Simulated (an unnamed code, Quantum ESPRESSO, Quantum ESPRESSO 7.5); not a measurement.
# 2H-LaI2, 1 layer: response to a perpendicular field

Aim: how 2H-LaI2, 1 layer screens a field along its normal, and what the field does to its bands.

Method: plane-wave DFT, PBE, GBRV ultrasoft pseudopotentials (geometry and cross-check by the unnamed code with PAW datasets; geometry under PBE), in Quantum ESPRESSO 7.5.

## (1) The starting structure

The cell holds 3 atoms: 2 I and 1 La. Cell: a = 4.442 Å, b = 4.442 Å, c = 21.393 Å, α = 90.0°, β = 90.0°, γ = 120.0°. It derives from LaI2. Vacuum lies along c.

This sheet is a model structure: its symmetry is held, and its stability is not tested here.

## (2) Relaxation with the unnamed code

The geometry comes first, from a plane-wave PAW code, so that the later runs on this slab share one structure.

Input file input.yaml:

```yaml
crystal:
  lattice:
    - [4.441932, 0.0, 0.0]
    - [-2.220966, 3.8468259539, 0.0]
    - [0.0, 0.0, 21.3926448915]
  atoms:
    - { symbol: I, position: [0.3333333333, 0.6666666667, 0.3973328236] }
    - { symbol: La, position: [0.0, 0.0, 0.5] }
    - { symbol: I, position: [0.3333333333, 0.6666666667, 0.6026671764] }
kpoints:
  mp_grid: { grid: [6, 6, 1] }
hamiltonian:
  xc: pbe
scf:
  occupations: { method: fermi_dirac, width: 0.05 }
  convergence: { dr2_threshold: 1.0e-08 }
efield:
  axis: 3
  dipole_correction: true
  ramp_position: 0.97
  ramp_width: 0.04
relax:
  f_tol: 0.01
  cell: { fix: [c, alpha, beta] }
output:
  write_potential: true
  write_density: true
  volumetric_format: npy
```

Command:

```
$ dft run input.yaml --threads 4 --pin off --max-ram 8192MiB --backend cpu --events-out ev --progress --plain --runs-dir out
```

Numbers of over 12 decimals in the logs are rounded to 6 here.

The log of the run:

```text
Warning: relax.cell: scf.convergence.dr2_threshold = 1e-8 eV is looser than the 3e-10 eV advised for a relaxation that steers and ends on the stress (1e-10 eV for each atom of the cell: 3). What an SCF threshold leaves in a stress goes as its square root, and in the free energy as the threshold itself, and one threshold admits the most on a small cell: [figures from the program's tests cut] Set scf.convergence.dr2_threshold to 3e-10 eV or tighter. The threshold is an SCF's pass mark: one that does not reach it within its budget of iterations ends unconverged, or closes short of it on a stop that the run arms, and scf.convergence.dr2_threshold's page says what that costs each kind of run
Engine: dft, aarch64-unknown-linux-gnu
Pseudopotentials: kind: paw
Pseudopotential: I, paw, valence charge 17, recommended cutoff 420 eV (normal), I.paw
Pseudopotential: La, paw, valence charge 11, recommended cutoff 420 eV (normal), La.paw
Functional definition: PBE
  parameter kappa = 0.804
  parameter beta = 0.066725
  exchange = pbe_x(kappa = kappa, mu = beta*pi^2/3)
  correlation = pbe_c(beta = beta)
Crystal: 3 atoms, lattice volume = 365.543 Å³
Basis set: ecut = 420 eV, 7193 PW (Γ), exchange–correlation on 60×60×288 points (8 copies of the dense FFT grid, shifted against one another)
Bands: 27, of which v1, the nominal top of the filled ones, is band 23 counted from 1 (22 counted from 0)
Symmetry: 6 space group operations
k-points: 7 of 36 (time reversal used)
Non-local potential: I, projectors of the file, l = 0: 2, l = 1: 2, l = 2: 2, l = 3: 2
Non-local potential: La, projectors of the file, l = 0: 3, l = 1: 2, l = 2: 2, l = 3: 3
PAW form: soft (Blöchl's): semilocal exchange-correlation on the pseudo side does not see the compensation charge
PAW one-centre angular grid: I, 590 points (default); XC on 64 Gauss nodes
PAW one-centre angular grid: La, 590 points (default); XC on 64 Gauss nodes
Initial density: superposition of atomic densities (neutral atoms: chi_scale 0, normalization atom), corrected by the library's trained network
Initial wavefunctions: pseudopotential atomic-orbital guess
Functional: x = pbe(κ = 0.804, μ = 0.219515), c = pbe(β = 0.066725)
SCF iter   1: F=—  HF=-21279.970524 eV  |F-HF|=—  |Δ(HF+E_count)|=         —  Δρ=2.29e-3  dr2=1.90e-2  ethr=1.77e-3  p=0.000 e·Å  D=2.10e-5 V/Å  ΔV_dip=-0.00 eV  dr2_dipole=1.24e-9  V_vac-E_F(+/−)=4.35/4.36 eV  ⟨swp⟩=7.6  Hψ=839  notcnv=0
efield: sawtooth ramp at fractional position 0.9700 (set: `efield.ramp_position`, or a place that a band, a saddle search or an elastic batch's reference lends), width 0.0400; the density the first Hamiltonian is built on has a dipole p = 0.000 e·Å; the dipole correction subtracts the counter field D = 2.10e-5 V/Å, which shifts the + side's vacuum level by -0.00 eV against the − side's; the planar-averaged density in the ramp window peaks in size at 1.3e-5 e/Å³
preconditioner: auto → LDOS  [metal: Δε(μ)=0.058 eV  Ē_g=4.147 eV  σ=0.050 eV  W_gap=0.28  n_scr=54 (ndim 8)  ℏωp=7.0 eV  f_vac=0.629  D(μ)=6.29/eV (n_scr^D=42)  β→1.0]
SCF iter   2: F=—  HF=-21279.974805 eV  |F-HF|=—  |Δ(HF+E_count)|=   4.28e-3  Δρ=1.30e-3  dr2=8.91e-3  ethr=4.23e-5  p=0.000 e·Å  D=6.49e-6 V/Å  ΔV_dip=-0.00 eV  dr2_dipole=1.70e-9  V_vac-E_F(+/−)=3.95/3.95 eV  ⟨swp⟩=2.9  Hψ=453  notcnv=0
SCF iter   3: F=—  HF=-21279.972394 eV  |F-HF|=—  |Δ(HF+E_count)|=   2.41e-3  Δρ=5.20e-4  dr2=1.15e-3  ethr=1.98e-5  p=0.000 e·Å  D=1.97e-6 V/Å  ΔV_dip=-0.00 eV  dr2_dipole=4.92e-11  V_vac-E_F(+/−)=4.00/4.00 eV  ⟨swp⟩=2.0  Hψ=378  notcnv=0
SCF iter   4: F=—  HF=-21279.972432 eV  |F-HF|=—  |Δ(HF+E_count)|=   3.86e-5  Δρ=1.82e-4  dr2=2.35e-4  ethr=2.56e-6  p=0.000 e·Å  D=2.03e-6 V/Å  ΔV_dip=-0.00 eV  dr2_dipole=5.98e-11  V_vac-E_F(+/−)=3.98/3.98 eV  ⟨swp⟩=2.0  Hψ=377  notcnv=0
SCF iter   5: F=—  HF=-21279.972514 eV  |F-HF|=—  |Δ(HF+E_count)|=   8.12e-5  Δρ=1.21e-4  dr2=7.18e-5  ethr=5.22e-7  p=0.000 e·Å  D=1.40e-6 V/Å  ΔV_dip=-0.00 eV  dr2_dipole=5.76e-11  V_vac-E_F(+/−)=3.98/3.98 eV  ⟨swp⟩=3.0  Hψ=332  notcnv=0
SCF iter   6: F=—  HF=-21279.972565 eV  |F-HF|=—  |Δ(HF+E_count)|=   5.16e-5  Δρ=4.45e-5  dr2=1.41e-5  ethr=1.59e-7  p=0.000 e·Å  D=2.46e-6 V/Å  ΔV_dip=-0.00 eV  dr2_dipole=7.76e-14  V_vac-E_F(+/−)=3.98/3.98 eV  ⟨swp⟩=3.0  Hψ=364  notcnv=0
SCF iter   7: F=—  HF=-21279.972568 eV  |F-HF|=—  |Δ(HF+E_count)|=   2.33e-6  Δρ=1.84e-5  dr2=1.65e-6  ethr=3.14e-8  p=0.000 e·Å  D=2.04e-6 V/Å  ΔV_dip=-0.00 eV  dr2_dipole=1.39e-13  V_vac-E_F(+/−)=3.98/3.98 eV  ⟨swp⟩=2.0  Hψ=235  notcnv=0
SCF iter   8: F=—  HF=-21279.972677 eV  |F-HF|=—  |Δ(HF+E_count)|=   1.10e-4  Δρ=4.91e-6  dr2=1.50e-7  ethr=3.66e-9  p=0.000 e·Å  D=2.34e-6 V/Å  ΔV_dip=-0.00 eV  dr2_dipole=3.75e-12  V_vac-E_F(+/−)=3.98/3.98 eV  ⟨swp⟩=2.0  Hψ=236  notcnv=0
SCF iter   9: F=—  HF=-21279.972678 eV  |F-HF|=—  |Δ(HF+E_count)|=   2.70e-7  Δρ=2.73e-6  dr2=2.06e-8  ethr=3.33e-10  p=0.000 e·Å  D=1.88e-6 V/Å  ΔV_dip=-0.00 eV  dr2_dipole=1.11e-11  V_vac-E_F(+/−)=3.98/3.98 eV  ⟨swp⟩=2.0  Hψ=280  notcnv=0
SCF iter  10: F=-21279.972678 eV  HF=-21279.972678 eV  |F-HF|=3.80e-8  |Δ(HF+E_count)|=   1.26e-7  Δρ=1.21e-6  dr2=8.14e-9  ethr=2.22e-11  p=0.000 e·Å  D=2.40e-6 V/Å  ΔV_dip=-0.00 eV  dr2_dipole=2.25e-12  V_vac-E_F(+/−)=3.98/3.98 eV  ⟨swp⟩=9.3  Hψ=1275  notcnv=0
SCF 1 converged in 10 iterations: F = -21279.972678 eV  dr2 = 8.14e-9
  greatest PAW one-centre occupation: 0.999 electrons in one spin orbital (limit 2), on the I atom at site 0 (counted from 0), in its partial waves of l = 2
relax step   1: F+E_penalty+E_count = -21279.97267789 eV  Δ(F+E_penalty+E_count) = +0.000e0 eV  max|allowed force component| = 5.982e-1 eV/Å  Δτ_max = 0.0000 Å  P = -0.911 GPa  Ω = 365.543 Å³  fix = [c, alpha, beta]  reactions: c -1.152 GPa  (10 SCF iters, accepted)
Crystal: 3 atoms, lattice volume = 360.571 Å³
Basis set: ecut = 420 eV, 7109 PW (Γ), exchange–correlation on 60×60×288 points (8 copies of the dense FFT grid, shifted against one another)
Initial density: handed on by an earlier stage of this run
Initial wavefunctions: those handed on with the density
iter 1 solved again at ethr=3.19e-4 eV; its pass at ethr=3.10e-3 eV (dr2=1.43e-1 eV) is discarded
SCF iter   1: F=—  HF=-21280.110621 eV  |F-HF|=—  |Δ(HF+E_count)|=         —  Δρ=3.61e-3  dr2=1.49e-1  ethr=3.19e-4  p=-0.000 e·Å  D=-3.66e-6 V/Å  ΔV_dip=0.00 eV  dr2_dipole=9.97e-11  V_vac-E_F(+/−)=4.11/4.11 eV  ⟨swp⟩=1.3  Hψ=1282  notcnv=0
[...]
SCF iter   5: F=—  HF=-21280.087238 eV  |F-HF|=—  |Δ(HF+E_count)|=   1.03e-4  Δρ=1.08e-5  dr2=8.12e-7  ethr=5.33e-9  p=-0.000 e·Å  D=-2.61e-6 V/Å  ΔV_dip=0.00 eV  dr2_dipole=1.69e-12  V_vac-E_F(+/−)=3.84/3.84 eV  ⟨swp⟩=2.4  Hψ=287  notcnv=0
SCF iter   6: F=—  HF=-21280.087239 eV  |F-HF|=—  |Δ(HF+E_count)|=   6.91e-7  Δρ=5.40e-6  dr2=1.80e-7  ethr=1.81e-9  p=-0.000 e·Å  D=-2.78e-6 V/Å  ΔV_dip=0.00 eV  dr2_dipole=7.40e-14  V_vac-E_F(+/−)=3.84/3.84 eV  ⟨swp⟩=2.0  Hψ=231  notcnv=0
SCF iter   7: F=—  HF=-21280.087239 eV  |F-HF|=—  |Δ(HF+E_count)|=   2.38e-7  Δρ=2.05e-6  dr2=3.49e-8  ethr=4.00e-10  p=-0.000 e·Å  D=-2.76e-6 V/Å  ΔV_dip=0.00 eV  dr2_dipole=2.88e-13  V_vac-E_F(+/−)=3.84/3.84 eV  ⟨swp⟩=2.0  Hψ=238  notcnv=0
SCF iter   8: F=-21280.087239 eV  HF=-21280.087239 eV  |F-HF|=1.71e-8  |Δ(HF+E_count)|=   7.91e-8  Δρ=4.96e-7  dr2=8.49e-10  ethr=2.22e-11  p=-0.000 e·Å  D=-2.90e-6 V/Å  ΔV_dip=0.00 eV  dr2_dipole=3.75e-13  V_vac-E_F(+/−)=3.84/3.84 eV  ⟨swp⟩=9.7  Hψ=1248  notcnv=0
SCF 3 converged in 8 iterations: F = -21280.087239 eV  dr2 = 8.49e-10
relax step   3: F+E_penalty+E_count = -21280.08723884 eV  Δ(F+E_penalty+E_count) = -6.089e-3 eV  max|allowed force component| = 1.149e-2 eV/Å  Δτ_max = 0.0179 Å  P = -0.059 GPa  Ω = 354.981 Å³  energy of the carried Pulay correction = +2.536e-4 eV  fix = [c, alpha, beta]  reactions: c +0.021 GPa  (8 SCF iters, accepted)
[...]
relax step   4: F+E_penalty+E_count = -21280.08906632 eV  Δ(F+E_penalty+E_count) = -1.827e-3 eV  max|allowed force component| = 1.950e-3 eV/Å  Δτ_max = 0.0158 Å  P = +0.004 GPa  Ω = 349.937 Å³  energy of the carried Pulay correction = +3.774e-4 eV  fix = [c, alpha, beta]  reactions: c +0.003 GPa  (8 SCF iters, accepted)
Initial wavefunctions: pseudopotential atomic-orbital guess (no wavefunctions were taken with the density)
iter 1 solved again at ethr=4.90e-7 eV; its pass at ethr=3.10e-3 eV (dr2=2.20e-4 eV) is discarded
SCF iter   1: F=—  HF=-21280.088567 eV  |F-HF|=—  |Δ(HF+E_count)|=         —  Δρ=1.41e-5  dr2=1.17e-7  ethr=4.90e-7  p=-0.000 e·Å  D=-4.33e-6 V/Å  ΔV_dip=0.00 eV  dr2_dipole=8.70e-13  V_vac-E_F(+/−)=3.85/3.85 eV  ⟨swp⟩=4.3  Hψ=1432  notcnv=0
efield: sawtooth ramp at fractional position 0.9700 (set: `efield.ramp_position`, or a place that a band, a saddle search or an elastic batch's reference lends), width 0.0400; the density the first Hamiltonian is built on has a dipole p = -0.000 e·Å; the dipole correction subtracts the counter field D = -4.33e-6 V/Å, which shifts the + side's vacuum level by +0.00 eV against the − side's; the planar-averaged density in the ramp window peaks in size at 9.7e-6 e/Å³
eigensolver tolerance schedule: the retry pair's looser diagonalisation over-reported the residual by 1874.75 of it (diagonalisation noise at 0.42 of the residual, at the tolerance the schedule requests for it); recorded, not acted on — ethr = c·dr2/N_el stays at c = 1.0e-1
preconditioner: auto → LDOS  [metal: Δε(μ)=0.055 eV  Ē_g=4.496 eV  σ=0.050 eV  W_gap=0.27  n_scr=54 (ndim 8)  ℏωp=7.2 eV  f_vac=0.638  D(μ)=5.59/eV (n_scr^D=28)  β→1.0]
SCF iter   2: F=—  HF=-21280.088674 eV  |F-HF|=—  |Δ(HF+E_count)|=   1.07e-4  Δρ=3.91e-6  dr2=5.12e-8  ethr=2.61e-10  p=-0.000 e·Å  D=-4.52e-6 V/Å  ΔV_dip=0.00 eV  dr2_dipole=4.34e-13  V_vac-E_F(+/−)=3.85/3.85 eV  ⟨swp⟩=4.4  Hψ=568  notcnv=0
SCF iter   3: F=-21280.088674 eV  HF=-21280.088674 eV  |F-HF|=4.77e-9  |Δ(HF+E_count)|=   3.10e-8  Δρ=1.24e-6  dr2=5.99e-9  ethr=2.22e-11  p=-0.000 e·Å  D=-4.42e-6 V/Å  ΔV_dip=0.00 eV  dr2_dipole=6.78e-16  V_vac-E_F(+/−)=3.85/3.85 eV  ⟨swp⟩=8.9  Hψ=1437  notcnv=0
SCF 5 converged in 3 iterations: F = -21280.088674 eV  dr2 = 5.99e-9
relax step   5: F+E_penalty+E_count = -21280.08867374 eV  Δ(F+E_penalty+E_count) = +3.926e-4 eV  max|allowed force component| = 1.981e-3 eV/Å  Δτ_max = 0.0000 Å  P = +0.004 GPa  Ω = 349.937 Å³  fix = [c, alpha, beta]  reactions: c +0.004 GPa  stress off target by 4.74e-3 GPa on what of the cell is left free  SCF on the basis re-selected at this cell (its energy is not comparable with the rows above)  (3 SCF iters)
basis re-selected at this cell: Δ(F+E_penalty+E_count) = +3.926e-4 eV, ΔP = +0.000 GPa vs the last step (what re-selecting the basis moved, of the pressure what is left beyond the Pulay correction that the steps carried, after the strain that the cell walked since its last selection, with what the two solves' SCF thresholds leave and, on support functions, any second-order correction that the steps lacked; it is no m [...]
WARN: The input density's exchange-correlation potential varies sharply where the density is thin. Do not read a vacuum level from v_tot or v_xc, or from such a field of the output density. On a cell that repeats whose density bears no net charge and no dipole along the vacuum's axis use v_es (v_loc + v_h of the components); under efield.dipole_correction with no amplitude use v_es + v_field, which holds any external [...]
SCF converged after 3 iterations
Free energy (F): -21280.088674 eV
Harris-Foulkes:  -21280.088674 eV  (|F-HF|=4.77e-9)
Internal energy: -21280.046418 eV  (E = F + TS)
E sigma→0 (E₀):  -21280.067546 eV
Entropy (-TS):   -0.042255 eV (-14.085 meV/atom)
Fermi energy:    0.408587 eV
Dipole field:    D = -0.000004 V/Å  (p = -0.000009 e·Å, saw-weighted, corrected)
Work function:   Φ+ = 3.8459 eV   Φ− = 3.8458 eV
Levels:          The Fermi level and band energies are counted from a zero that moves with the ramp; work functions are not
--- Per-component energies (eV) ---
  E_band       = -1176.091360
  E_kinetic    = 568.332407
  E_local      = -23779.128253  (includes V_loc(G=0)·N_el)
  E_nonlocal   = -85.105783
  E_hartree    = 11710.888881
  E_xc         = -394.547178
  E_vxc        = -403.532664  (∫ρ·V_xc dr)
  E_paw        = -15050.035590  (= ΣΔE_a)
  E_vpaw       = -898.425901  (= ΣTr[D̂ρ^β])
  E_aug_tail   = -0.000027  (compensation charges beyond the density's cutoff)
  E_efield     = 0.000000  (sawtooth field / dipole correction)
  E_vefield    = 0.000042  (∫n·V_field dr)
  E_ewald      = 5749.549125
  E_smearing   = -0.042255  (= −TS)
  E_closure    = 0.000000  (closes the sum)
  Σ components = -21280.088674   (vs F -21280.088674, Δ=0.00e0)
--- Forces (eV/Å), atoms counted from 1 ---
  atom   1  I      0.00000000    -0.00000000    -0.00198153
  atom   2  La     0.00000000    -0.00000000     0.00002846
  atom   3  I     -0.00000000    -0.00000000     0.00195294
  max |Σ_I F_I| component: 1.31e-7 eV/Å
--- Stress (GPa, compression-positive) ---
        0.004737       0.000000      -0.000000
        0.000000       0.004737      -0.000000
       -0.000000      -0.000000       0.003688
  P = ⅓ Tr σ = 0.0044 GPa (0.044 kbar)
--- Band table (eV; the first three rows and the last of 7) ---
  k-point 0: bands = [... 19 lower, -2.8021, -2.6813, -2.6813, 0.7283, 1.0997, 1.4055, 1.4055, 1.5185]
  k-point 1: bands = [... 19 lower, -2.8554, -2.7855, -2.7462, 0.5569, 1.2435, 1.3608, 1.4187, 1.4393]
  k-point 2: bands = [... 19 lower, -3.1573, -2.9486, -2.7793, 0.2749, 1.2956, 1.3447, 1.3498, 1.5151]
  k-point 6: bands = [... 19 lower, -3.6647, -3.3143, -3.1349, 0.7305, 1.2134, 1.3445, 1.3878, 1.4679]
--- Relaxed structure (4 steps of the walk, 4 accepted, 1 SCFs on fresh bases) ---
  F+E_penalty+E_count = -21280.08867374 eV   max|allowed force component| = 1.981e-3 eV/Å   (the final SCF, on the basis selected at the relaxed cell)
  cell:  # Å, volume = 349.9366 Å³
    - [4.346074, 0.0, 0]
    - [-2.173037, 3.763811, 0]
    - [0, 0, 21.3926448915]
  atoms:
    - { symbol: I, position: [0.333333, 0.666667, 0.402821] }
    - { symbol: La, position: [0, -2.878355989888598e-17, 0.500000] }
    - { symbol: I, position: [0.333333, 0.666667, 0.597179] }
```

It took 9.2 s on 4 threads of Arm Neoverse V2, shared host; peak memory 0.63 GiB.

Relaxation path:

```tsv
step	energy less that of the first step (eV)	largest force component (eV/Å)	pressure (GPa)	volume (Å³)
1	0.0000	0.5982	-0.91	365.54
2	-0.1085	0.0261	-0.12	360.57
3	-0.1146	0.0115	-0.06	354.98
4	-0.1164	0.0019	0.00	349.94
5*	-0.1160	0.0020	0.00	349.94
```

Relaxation steps marked * repeat the geometry before them on a plane-wave basis chosen anew for their cell, so energy and pressure can jump there.

```tsv
cell as run	before	after	change
a (Å)	4.442	4.346	-2.2 %
b (Å)	4.442	4.346	-2.2 %
```

The atoms that moved most (Å, along periodic axes as changes of fractional coordinates times the final cell, across vacuum about the mean position):

```tsv
atom	dx	dy	dz	length
I1	0.000	0.000	0.117	0.117
I3	0.000	0.000	-0.117	0.117
```

The relaxed structure:

```xyz
3
Lattice="4.3461 0.0000 0.0000 -2.1730 3.7638 0.0000 0.0000 0.0000 21.3926" Properties=species:S:1:pos:R:3
I     0.0000    2.5092    8.6174
La    0.0000    0.0000   10.6963
I     0.0000    2.5092   12.7752
```

Numbers from this step:

| Property | Result |
| --- | --- |
| free energy | -21280.0887 eV |
| energy at zero smearing | -21280.0675 eV |
| smearing term TS | 0.04226 eV |
| Fermi energy | 0.4086 eV |
| symmetry operations | 6 |
| work function of the upper face | 3.846 eV |
| work function of the lower face | 3.846 eV |
| dipole along the normal | -8.50e-6 e·Å |

(Continued in part 2 of 6.)

[Logs are printed without paths, hosts, clocks, repeated set-up lines and the standing remarks that a program may print on its own settings, such as how far it seeks lower states.]

[Hosts, paths, dates, database ids (printed as entryN), source tags and the programs' standing remarks are cut or masked in the printed files.]

[Maps of the electrostatic potential energy from the unnamed code leave out the sawtooth potential of an applied field or a dipole correction, so their vacuum need not be flat; planar profiles and work functions include it.]
